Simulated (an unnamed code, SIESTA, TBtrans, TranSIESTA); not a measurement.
# B chain with two Si atoms in line (relaxed at zero bias, lead layers held): electron transport, part 2 of 3

Aim: how much does the transmission of B chain with two Si atoms in line (relaxed at zero bias, lead layers held) hang on the level of theory, and what does each level cost? The current runs along the third cell vector; the first and last atoms are layers of the leads.

SIESTA 5.4.2, the unnamed code, TranSIESTA 5.4.2 and TBtrans 5.4.2; PBE, numerical atomic orbitals (DZP), PseudoDojo norm-conserving files converted to PSML; other levels are named step by step (the session's first sound run).

So far, transmission at the Fermi level: step 3 (the same cell by plane waves) 1.98.

## 6. T(E) at 0 V, case PBE, DZP

This step: PBE, numerical atomic orbitals (DZP), PseudoDojo norm-conserving files converted to PSML; open system by non-equilibrium Green functions (TBtrans 5.4.2).

T(E) comes from the Green function of the saved Hamiltonian with both leads attached, energy by energy.

Input file TBT.fdf:

```
TS.Voltage 0 eV
%block TBT.k
  1 0 0 0.0
  0 1 0 0.0
  0 0 1 0.0
%endblock TBT.k
%block TBT.Contour.line
  from -2.0125 eV to 2.0125 eV
  delta 0.025 eV
  method mid-rule
%endblock TBT.Contour.line
TBT.T.Bulk true
TBT.DOS.Gf true
TBT.T.Eig 3
TBT.Elecs.Eta 0.0001 eV
TBT.DOS.A true
TBT.Current.Orb true
%include DEV.fdf
```

Started as:

```
$ OMP_NUM_THREADS=1 mpirun -n 2 tbtrans TBT.fdf > dzp.tbt0.out
```

Numbers from this step:

```
transmission at the Fermi level : 1.977
open channels of the lead       : 1.999
conductance                     : 1.978 G₀
thermopower                     : -0.1195 μV/K
```

One spin; set to 0 where a lead has no channel. The transmission by energy, zero at the Fermi level:

energy (eV), transmission and a bar:
```
   -2.000       0.00 
   -1.800       0.00 
   -1.600       0.00 
   -1.400       0.00 
   -1.200       0.00 
   -1.000       0.00 
   -0.800       1.60 ########################
   -0.600       1.99 ##############################
   -0.400       1.99 ##############################
   -0.200       1.98 ##############################
    0.000       1.98 ##############################
    0.200       1.99 ##############################
    0.400       2.00 ##############################
    0.600       2.00 ##############################
    0.800       2.00 ##############################
    1.000       1.99 ##############################
    1.200       1.97 ##############################
    1.400       1.96 #############################
    1.600       1.96 #############################
    1.800       1.95 #############################
    2.000       1.96 #############################
```

Mulliken DOS an atom, one spin over height of the atomic layer and energy from the Fermi level.

log10 of the mean of each cell in states/eV. Values, 12 rows by 6 columns:
```
-0.9 -0.8 -0.7 -0.7 -0.8 -0.9
-0.9 -0.8 -0.7 -0.7 -0.8 -0.9
-0.8 -0.7 -0.7 -0.7 -0.7 -0.8
-0.8 -0.7 -0.6 -0.6 -0.7 -0.8
-0.7 -0.7 -0.6 -0.6 -0.7 -0.7
-0.7 -0.7 -0.5 -0.5 -0.7 -0.7
-0.6 -0.6 -0.5 -0.5 -0.6 -0.6
-0.4 -0.4 -0.5 -0.5 -0.4 -0.4
-0.4 -0.5 -0.6 -0.6 -0.5 -0.4
-1.3 -0.9 -0.5 -0.5 -0.9 -1.3
-3.9 -4.3 -4.4 -4.4 -4.3 -3.9
-4.0 -4.4 -5.1 -5.1 -4.4 -4.0
```
Columns: height of the atomic layer (Å) from 8.56 to 17.5 (not evenly spaced); rows upwards: energy from the Fermi level (eV) from -2 to 2.

One spin. The open channels of the lead by energy, zero at the Fermi level:

energy (eV), open channels of the lead and a bar:
```
   -1.000       0.00 
   -0.900       2.00 ##############################
   -0.800       2.00 ##############################
   -0.700       2.00 ##############################
   -0.600       2.00 ##############################
   -0.500       2.00 ##############################
   -0.400       2.00 ##############################
   -0.300       2.00 ##############################
   -0.200       2.00 ##############################
   -0.100       2.00 ##############################
    0.000       2.00 ##############################
    0.100       2.00 ##############################
    0.200       2.00 ##############################
    0.300       2.00 ##############################
    0.400       2.00 ##############################
    0.500       2.00 ##############################
    0.600       2.00 ##############################
    0.700       2.00 ##############################
    0.800       2.00 ##############################
    0.900       2.00 ##############################
    1.000       2.00 ##############################
    1.100       2.00 ##############################
    1.200       2.00 ##############################
    1.300       2.00 ##############################
    1.400       2.00 ##############################
    1.500       2.00 ##############################
    1.600       2.00 ##############################
    1.700       2.00 ##############################
    1.800       2.00 ##############################
    1.900       2.00 ##############################
    2.000       2.00 ##############################
```

The density of states, device has structure finer than the step of the table below, so its rows give means over 0.2 eV, whole bins alone (the curve runs from -2 to 2 eV). Peaks (eV: height): -1.20: 8.45, -0.80: 2.79.

One spin; device region. Table of density of states, device by energy, zero at the Fermi level; means over each step:

energy (eV), density of states, device (states/eV) and a bar:
```
     -1.4       0.00 
     -1.2       1.06 ############
     -1.0       0.27 ###
     -0.8       2.66 ##############################
     -0.6       2.41 ###########################
     -0.4       1.96 ######################
     -0.2       1.67 ###################
      0.0       1.51 #################
      0.2       1.41 ################
      0.4       1.34 ###############
      0.6       1.28 ##############
      0.8       1.22 ##############
      1.0       1.16 #############
      1.2       1.10 ############
      1.4       1.05 ############
      1.6       1.00 ###########
      1.8       0.97 ###########
```

Eigenchannel transmission against energy, zero at the Fermi level:

```
energy (eV)  channel 1  channel 2  channel 3
     -2.000    1.9e-10    4.3e-11    3.3e-13
     -1.900    1.8e-10    2.3e-11    3.4e-13
     -1.800    1.8e-10    1.3e-11    3.6e-13
     -1.700    1.8e-10    8.4e-12    1.1e-12
     -1.600    1.8e-10    5.5e-12    4.0e-12
     -1.500    1.8e-10    1.7e-11    1.7e-11
     -1.400    1.8e-10    9.9e-11    9.9e-11
     -1.300     1.2e-9     1.2e-9    1.8e-10
     -1.200     3.8e-5     3.8e-5    1.8e-10
     -1.100     2.0e-8     2.0e-8    1.8e-10
     -1.000     6.0e-8     6.0e-8    1.8e-10
     -0.900      0.332      0.332    1.8e-10
     -0.800      0.802      0.802    1.8e-10
     -0.700      0.950      0.950    1.8e-10
     -0.600      0.993      0.993    1.8e-10
     -0.500      1.000      1.000    1.8e-10
     -0.400      0.997      0.997    1.8e-10
     -0.300      0.992      0.992    1.8e-10
     -0.200      0.989      0.989    1.8e-10
     -0.100      0.988      0.988    1.8e-10
      0.000      0.989      0.989    1.8e-10
      0.100      0.991      0.991    1.8e-10
      0.200      0.994      0.994    1.7e-10
      0.300      0.996      0.996    1.7e-10
      0.400      0.998      0.998    1.7e-10
      0.500      1.000      1.000    1.7e-10
      0.600      1.000      1.000    1.7e-10
      0.700      0.999      0.999    1.7e-10
      0.800      0.998      0.998    1.7e-10
      0.900      0.995      0.995    1.7e-10
      1.000      0.993      0.993    1.7e-10
      1.100      0.990      0.990    1.7e-10
      1.200      0.987      0.987    1.7e-10
      1.300      0.984      0.984    1.7e-10
      1.400      0.982      0.982    1.7e-10
      1.500      0.980      0.980    1.7e-10
      1.600      0.979      0.979    1.7e-10
      1.700      0.978      0.978    1.7e-10
      1.800      0.977      0.977    1.7e-10
      1.900      0.978      0.978    1.7e-10
      2.000      0.978      0.978    1.7e-10
```

The conductance is 1.98 G0. The largest eigenchannels at the Fermi level pass 0.99 and 0.99. By hand: With G0 = 2e²/h = 77.48 µS, G = 1.98 × 77.48 µS = 153 µS, a resistance of 6.53 kΩ.

## 7. Self-consistent junction, 0 V, case basis SZ

This step: PBE, numerical atomic orbitals (SZ), PseudoDojo norm-conserving files converted to PSML; open system by non-equilibrium Green functions (TranSIESTA 5.4.2).

Changed here: basis SZ. A smaller basis is cheaper as a rule and a larger one more complete; the conductance shows what that is worth. The electrode was run again at this level first.

Input file DEV.fdf:

```
SystemLabel DEV
NumberOfAtoms 16
NumberOfSpecies 2
%block ChemicalSpeciesLabel
  1 5 B
  2 14 Si
%endblock ChemicalSpeciesLabel
LatticeConstant 1.0 Ang
%block LatticeVectors
  9.000000 0.000000 0.000000
  0.000000 9.000000 0.000000
  0.000000 0.000000 26.074800
%endblock LatticeVectors
AtomicCoordinatesFormat Ang
%block AtomicCoordinatesAndAtomicSpecies
  4.500000 4.500000 0.775000 1
  4.500000 4.500000 2.325000 1
  4.500000 4.500000 3.875000 1
  4.500000 4.500000 5.425000 1
  4.500000 4.500000 6.975000 1
  4.500000 4.500000 8.559512 1
  4.500000 4.500000 10.129823 1
  4.500000 4.500000 11.974135 2
  4.500000 4.500000 14.100650 2
  4.500000 4.500000 15.944968 1
  4.500000 4.500000 17.515280 1
  4.500000 4.500000 19.099800 1
  4.500000 4.500000 20.649800 1
  4.500000 4.500000 22.199800 1
  4.500000 4.500000 23.749800 1
  4.500000 4.500000 25.299800 1
%endblock AtomicCoordinatesAndAtomicSpecies
XC.Functional GGA
XC.Authors PBE
PAO.BasisSize SZ
PAO.EnergyShift 0.01 Ry
PAO.SplitNorm 0.15
Mesh.Cutoff 250 Ry
ElectronicTemperature 300 K
Spin non-polarized
MaxSCFIterations 200
SCF.MustConverge true
SCF.DM.Tolerance 0.002
SCF.H.Tolerance 0.03 eV
TS.SCF.DM.Tolerance 0.0001
TS.SCF.H.Tolerance 2.205e-04 Ry
SCF.Mixer.Method Pulay
SCF.Mixer.Weight 0.1
SCF.Mixer.History 10
WriteMullikenPop 1
%block kgrid.MonkhorstPack
  1 0 0 0.0
  0 1 0 0.0
  0 0 6 0.0
%endblock kgrid.MonkhorstPack
%block TS.Elecs
  Left
  Right
%endblock TS.Elecs
%block TS.Elec.Left
  HS ELEC.TSHS
  DM-init bulk
  chemical-potential Left
  semi-inf-direction -A3
  electrode-position 1
  bulk true
  Eta 0.0001 eV
  Out-of-core true
  tbt.Out-of-core false
%endblock TS.Elec.Left
%block TS.Elec.Right
  HS ELEC.TSHS
  DM-init bulk
  chemical-potential Right
  semi-inf-direction +A3
  electrode-position end -1
  bulk true
  Eta 0.0001 eV
  Out-of-core true
  tbt.Out-of-core false
%endblock TS.Elec.Right
%block TS.ChemPots
  Left
  Right
%endblock TS.ChemPots
%block TS.ChemPot.Left
  mu V/2
  contour.eq
    begin
      C-Left
      T-Left
    end
%endblock TS.ChemPot.Left
%block TS.Contour.C-Left
  part circle
  from -30.0 eV + V/2 to -10 kT + V/2
  points 25
  method g-legendre
%endblock TS.Contour.C-Left
%block TS.Contour.T-Left
  part tail
  from prev to inf
  points 10
  method g-fermi
%endblock TS.Contour.T-Left
%block TS.ChemPot.Right
  mu -V/2
  contour.eq
    begin
      C-Right
      T-Right
    end
%endblock TS.ChemPot.Right
%block TS.Contour.C-Right
  part circle
  from -30.0 eV - V/2 to -10 kT - V/2
  points 25
  method g-legendre
%endblock TS.Contour.C-Right
%block TS.Contour.T-Right
  part tail
  from prev to inf
  points 10
  method g-fermi
%endblock TS.Contour.T-Right
TS.Elecs.Neglect.Principal true
TS.Contours.Eq.Pole 2.5 eV
%block TS.Contours.nEq
  neq
%endblock TS.Contours.nEq
%block TS.Contour.nEq.neq
  part line
  from -|V|/2 - 5 kT to |V|/2 + 5 kT
  delta 0.02 eV
  method mid-rule
%endblock TS.Contour.nEq.neq
SaveElectrostaticPotential true
DM.UseSaveDM true
SolutionMethod transiesta
TS.Voltage 0 eV
TS.SCF.dQ.Converge false
TS.Contours.nEq.Eta 0.005 eV
```

Started as:

```
$ OMP_NUM_THREADS=1 mpirun -n 2 siesta DEV.fdf > sz.scf0.out
```

The open region is not held to a fixed charge; it ends 0.084 electron under neutrality, which can shift levels.

## 8. Transmission at zero bias, case basis SZ

This step: PBE, numerical atomic orbitals (SZ), PseudoDojo norm-conserving files converted to PSML; open system by non-equilibrium Green functions (TBtrans 5.4.2).

TBT.fdf is that of step 6.

Started as:

```
$ OMP_NUM_THREADS=1 mpirun -n 2 tbtrans TBT.fdf > sz.tbt0.out
```

One spin; set to 0 where a lead has no channel. Transmission against energy, zero at the Fermi level:

energy (eV), transmission and a bar:
```
   -2.000       0.00 
   -1.900       0.00 
   -1.800       0.00 
   -1.700       0.00 
   -1.600       0.00 
   -1.500       0.00 
   -1.400       0.00 
   -1.300       0.00 
   -1.200       0.00 
   -1.100       0.00 
   -1.000       0.00 
   -0.900       0.00 
   -0.800       1.54 #######################
   -0.700       1.92 #############################
   -0.600       1.99 ##############################
   -0.500       2.00 ##############################
   -0.400       2.00 ##############################
   -0.300       1.99 ##############################
   -0.200       1.99 ##############################
   -0.100       1.99 ##############################
    0.000       1.99 ##############################
    0.100       1.99 ##############################
    0.200       1.99 ##############################
    0.300       1.99 ##############################
    0.400       2.00 ##############################
    0.500       2.00 ##############################
    0.600       2.00 ##############################
    0.700       2.00 ##############################
    0.800       2.00 ##############################
    0.900       2.00 ##############################
    1.000       2.00 ##############################
    1.100       2.00 ##############################
    1.200       2.00 ##############################
    1.300       2.00 ##############################
    1.400       2.00 ##############################
    1.500       2.00 ##############################
    1.600       2.00 ##############################
    1.700       2.00 ##############################
    1.800       2.00 ##############################
    1.900       2.00 ##############################
    2.000       2.00 ##############################
```

The conductance is 1.99 G0, 0.60 % over that of the case PBE, DZP. The largest eigenchannels at the Fermi level pass 0.99 and 0.99.

## 9. The junction at zero bias, case periodic cell

This step: PBE, numerical atomic orbitals (DZP), PseudoDojo norm-conserving files converted to PSML; periodic run of the junction (SIESTA 5.4.2).

Changed here: periodic cell. A periodic run needs no contour and no self-energies in its cycle; at zero bias it agrees with the open one where the leads screen well.

Changes to DEV.fdf since step 7:

```diff
@@ -34,3 +34,3 @@
 XC.Authors PBE
-PAO.BasisSize SZ
+PAO.BasisSize DZP
 PAO.EnergyShift 0.01 Ry
@@ -42,6 +42,4 @@
 SCF.MustConverge true
-SCF.DM.Tolerance 0.002
-SCF.H.Tolerance 0.03 eV
-TS.SCF.DM.Tolerance 0.0001
-TS.SCF.H.Tolerance 2.205e-04 Ry
+SCF.DM.Tolerance 0.0001
+SCF.H.Tolerance 0.001 eV
 SCF.Mixer.Method Pulay
@@ -138,5 +136,3 @@
 DM.UseSaveDM true
-SolutionMethod transiesta
-TS.Voltage 0 eV
-TS.SCF.dQ.Converge false
-TS.Contours.nEq.Eta 0.005 eV
+SolutionMethod diagon
+TS.HS.Save true
```

Started as:

```
$ OMP_NUM_THREADS=1 mpirun -n 2 siesta DEV.fdf > periodic.scf0.out
```

Counted from each run's Fermi level, the end layer's on-site energies lie 0.011 eV from those of the bulk electrode, a small step on average.

## 10. Transmission at zero bias, case periodic cell

This step: PBE, numerical atomic orbitals (DZP), PseudoDojo norm-conserving files converted to PSML; Hamiltonian of the periodic cell between leads' self-energies (TBtrans 5.4.2).

Changes to TBT.fdf since step 8:

```diff
@@ -1,2 +1,3 @@
 TS.Voltage 0 eV
+TBT.HS DEV.TSHS
 %block TBT.k
```

Started as:

```
$ OMP_NUM_THREADS=1 mpirun -n 2 tbtrans TBT.fdf > periodic.tbt0.out
```

One spin; set to 0 where a lead has no channel. The transmission by energy, zero at the Fermi level:

energy (eV), transmission and a bar:
```
   -2.000       0.00 
   -1.800       0.00 
   -1.600       0.00 
   -1.400       0.00 
   -1.200       0.00 
   -1.000       0.00 
   -0.800       1.68 #########################
   -0.600       2.00 ##############################
   -0.400       1.99 ##############################
   -0.200       1.97 ##############################
    0.000       1.98 ##############################
    0.200       1.99 ##############################
    0.400       2.00 ##############################
    0.600       2.00 ##############################
    0.800       1.99 ##############################
    1.000       1.98 ##############################
    1.200       1.97 ##############################
    1.400       1.96 #############################
    1.600       1.96 #############################
    1.800       1.95 #############################
    2.000       1.96 #############################
```

The conductance is 1.98 G0, within 0.5 % of that of the case PBE, DZP. The largest eigenchannels at the Fermi level pass 0.99 and 0.99.

## 11. Self-consistent junction, 0 V, case energy shift 0.02 Ry

This step: PBE, numerical atomic orbitals (DZP), PseudoDojo norm-conserving files converted to PSML; open system by non-equilibrium Green functions (TranSIESTA 5.4.2).

Changed here: energy shift 0.02 Ry. The energy shift sets how far the orbitals reach: a smaller one gives longer tails, which matter for tunnelling. The electrode was run again at this level first.

Changes to DEV.fdf since step 9:

```diff
@@ -35,3 +35,3 @@
 PAO.BasisSize DZP
-PAO.EnergyShift 0.01 Ry
+PAO.EnergyShift 0.02 Ry
 PAO.SplitNorm 0.15
@@ -42,4 +42,6 @@
 SCF.MustConverge true
-SCF.DM.Tolerance 0.0001
-SCF.H.Tolerance 0.001 eV
+SCF.DM.Tolerance 0.002
+SCF.H.Tolerance 0.03 eV
+TS.SCF.DM.Tolerance 0.0001
+TS.SCF.H.Tolerance 2.205e-04 Ry
 SCF.Mixer.Method Pulay
@@ -136,3 +138,5 @@
 DM.UseSaveDM true
-SolutionMethod diagon
-TS.HS.Save true
+SolutionMethod transiesta
+TS.Voltage 0 eV
+TS.SCF.dQ.Converge false
+TS.Contours.nEq.Eta 0.005 eV
```

Started as:

```
$ OMP_NUM_THREADS=1 mpirun -n 2 siesta DEV.fdf > short.scf0.out
```

The open region is not held to a fixed charge; it ends 0.035 electron under neutrality, which can shift levels.

## 12. T(E) at 0 V, case energy shift 0.02 Ry

This step: PBE, numerical atomic orbitals (DZP), PseudoDojo norm-conserving files converted to PSML; open system by non-equilibrium Green functions (TBtrans 5.4.2).

Changes to TBT.fdf since step 10:

```diff
@@ -1,3 +1,2 @@
 TS.Voltage 0 eV
-TBT.HS DEV.TSHS
 %block TBT.k
```

Started as:

```
$ OMP_NUM_THREADS=1 mpirun -n 2 tbtrans TBT.fdf > short.tbt0.out
```

One spin; set to 0 where a lead has no channel. Table of transmission by energy, zero at the Fermi level:

energy (eV), transmission and a bar:
```
   -2.000       0.00 
   -1.900       0.00 
   -1.800       0.00 
   -1.700       0.00 
   -1.600       0.00 
   -1.500       0.00 
   -1.400       0.00 
   -1.300       0.00 
   -1.200       0.00 
   -1.100       0.00 
   -1.000       0.00 
   -0.900       0.70 ###########
   -0.800       1.65 #########################
   -0.700       1.92 #############################
   -0.600       1.99 ##############################
   -0.500       2.00 ##############################
   -0.400       1.99 ##############################
   -0.300       1.98 ##############################
   -0.200       1.98 ##############################
   -0.100       1.98 ##############################
    0.000       1.98 ##############################
    0.100       1.99 ##############################
    0.200       1.99 ##############################
    0.300       2.00 ##############################
    0.400       2.00 ##############################
    0.500       2.00 ##############################
    0.600       2.00 ##############################
    0.700       2.00 ##############################
    0.800       1.99 ##############################
    0.900       1.99 ##############################
    1.000       1.99 ##############################
    1.100       1.98 ##############################
    1.200       1.98 ##############################
    1.300       1.97 ##############################
    1.400       1.97 ##############################
    1.500       1.96 #############################
    1.600       1.96 #############################
    1.700       1.96 #############################
    1.800       1.96 #############################
    1.900       1.96 #############################
    2.000       1.96 #############################
```

The conductance is 1.98 G0, within 0.5 % of that of the case PBE, DZP. The largest eigenchannels at the Fermi level pass 0.99 and 0.99.

(Part 2 of 3 ends here.)

[Logs are printed without paths, hosts, clocks, repeated set-up lines and the standing remarks that a program may print on its own settings, such as how far it seeks lower states.]

[Hosts, paths, dates, database ids (printed as entryN), source tags and the programs' standing remarks are cut or masked in the printed files.]
